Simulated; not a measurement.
Computed results, one entry a study.

### Simulated STM of Ta(110)-(rectangular two-atom cell)-O, hollow site

The cell holds 9 atoms: 8 Ta and 1 O. Cell: a = 4.681 Å, b = 3.310 Å, c = 25.827 Å, α = 90.0°, β = 90.0°, γ = 90.0°. Vacuum lies along c.

| Property | Result |
| --- | --- |
| method | plane-wave DFT, LDA, built-in PAW; Tersoff-Hamann images (and 3 further levels or steps) |
| program | unnamed code |
| settings of one run | cutoff 420 eV, 14×18×1 k-mesh, Fermi-Dirac occupations, smearing width 0.05 eV, surface Ta(110)-(rectangular two-atom cell)-O, hollow site, biases (-0.2, -0.7, -1.5, 0.2, 0.7, 1.5) V, heights (3, 4.5) Å, PAW set soft 2 |
| cost | 6 runs, 1.8 min in all on 4 threads of AMD EPYC 9R45 (Zen 5), shared host (the runs of this entry) |
| notes | The program’s warnings: xc potential rough in thin density. The in-plane cell was held at the value typed in, not relaxed. Spin-orbit coupling is left out, which matters for the bands of elements this heavy. |
| work function | 4.87 eV |
| filled states, sample bias -0.2 V, setpoint the mean density at 3 Å | corrugation 0.61 Å, highest 1.4 Å off the nearest upper atom (Ta) |
| filled states, sample bias -0.2 V, setpoint the mean density at 4.5 Å | corrugation 0.39 Å, highest 1.4 Å off the nearest upper atom (Ta) |
| filled states, sample bias -0.7 V, setpoint the mean density at 3 Å | corrugation 0.45 Å, highest 1.2 Å off the nearest upper atom (Ta) |
| filled states, sample bias -0.7 V, setpoint the mean density at 4.5 Å | corrugation 0.29 Å, highest 1.2 Å off the nearest upper atom (Ta) |
| filled states, sample bias -1.5 V, setpoint the mean density at 3 Å | corrugation 0.30 Å, highest 1.2 Å off the nearest upper atom (Ta) |
| filled states, sample bias -1.5 V, setpoint the mean density at 4.5 Å | corrugation 0.18 Å, highest 1.2 Å off the nearest upper atom (Ta) |
| empty states, sample bias +0.2 V, setpoint the mean density at 3 Å | corrugation 0.59 Å, highest 1.4 Å off the nearest upper atom (Ta) |
| empty states, sample bias +0.2 V, setpoint the mean density at 4.5 Å | corrugation 0.36 Å, highest 1.5 Å off the nearest upper atom (Ta) |
| empty states, sample bias +0.7 V, setpoint the mean density at 3 Å | corrugation 0.63 Å, highest 1.4 Å off the nearest upper atom (Ta) |
| empty states, sample bias +0.7 V, setpoint the mean density at 4.5 Å | corrugation 0.37 Å, highest 1.4 Å off the nearest upper atom (Ta) |
| empty states, sample bias +1.5 V, setpoint the mean density at 3 Å | corrugation 0.69 Å, highest 1.4 Å off the nearest upper atom (Ta) |
| empty states, sample bias +1.5 V, setpoint the mean density at 4.5 Å | corrugation 0.32 Å, highest 1.5 Å off the nearest upper atom (Ta) |

The bright spots lie over a site between the upper atoms in the filled states and over a site between the upper atoms in the empty states, with corrugations from 0.18 to 0.69 Å. Between 3 and 5 Å the density falls as exp(−2κz) with κ from 1.08 to 1.31 Å⁻¹, so the current drops by a factor of 8.7 to 14 per ångström.

[Hosts, paths, dates, database ids (printed as entryN), source tags and the programs' standing remarks are cut or masked in the printed files.]
